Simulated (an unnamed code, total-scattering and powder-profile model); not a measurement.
# Cell from a noisy scan: Fe3RhC

Simulated profile: kinematic lines, pseudo-Voigt shape with a Gaussian part from the instrument and a Lorentzian part 0.9λ/(D cos θ) + 4ε tan θ from the sample; no absorption or asymmetry.

Set-up: Cu Kα1+Kα2 X-rays, λ = 1.5406 Å (Kα1); 5° to 120° in steps of 0.01°; instrument width H² = U tan²θ + V tan θ + W with U = 0.0148, V = -0.00176, W = 0.0108 deg²; strongest peak 100000 counts, Poisson noise, background 1 % of it at low angle. The phase is pure Fe3RhC. The structure is made up (other elements in a known structure type) and was relaxed with DFT (PBE) in that symmetry; it need not be stable. Peaks picked from the smoothed scan:

```tsv
2θ (°)	height	FWHM (°)
23.308	6.5	0.289
33.194	13.4	0.310
40.957	100.0	0.342
47.654	49.6	0.366
53.710	2.4	0.396
59.306	3.4	0.425
69.663	20.7	0.479
74.590	0.9	0.502
79.381	1.1	0.518
84.088	16.8	0.576
88.752	5.1	0.603
98.100	1.1	0.714
107.713	2.1	0.813
117.928	0.6	0.970
```

Picked widths are read at half the prominence, so those of peaks with close neighbours or at the end of the range are artefacts. Each line has a Kα2 partner, which isn't picked apart here.

Q: What cell do the peaks give, and how far can it be trusted?

On cubic axes (1/d² = (h² + k² + l²)/a²) the peaks free of neighbours at other d are 23.308° = 100, 33.194° = 110, 40.957° = 111, 47.654° = 200, 53.710° = 210, 59.306° = 211, 69.663° = 220, 84.088° = 311, 88.752° = 222, 98.100° = 321, 107.713° = 400. Least squares on the picked positions gives a = 3.8151 Å, r.m.s. 0.0195° in 2θ. The other picked peaks are weak, overlap or lie at the end of the range, and are left out of the fit. Where Kα1 and Kα2 aren't resolved the maximum lies above the Kα1 position, which biases the cell low.

The simulation used a = 3.8159 Å in Pm-3m, with crystallites of 40 nm and microstrain 0.0005; 16 lines above 0.2 % of the strongest lie in the range and 14 maxima were picked. The fitted edges miss the true ones by up to 0.0007 Å.

In the true structure no condition holds for general hkl: the lattice is primitive. The space group sets no further condition on zones or rows. Absences alone leave P23, Pm-3, P432, P-43m and Pm-3m; intensities must choose among them.

Measured cost: 15 s on 4 threads of Arm Neoverse V2, shared host (unnamed code, cell relaxation, PBE, spin-polarised, Fe3RhC, 5 atoms, k-mesh 7×7×7, cutoff 420 eV).

[Logs are printed without paths, hosts, clocks, repeated set-up lines and the standing remarks that a program may print on its own settings, such as how far it seeks lower states.]

[A formula made up here can match a known compound.]
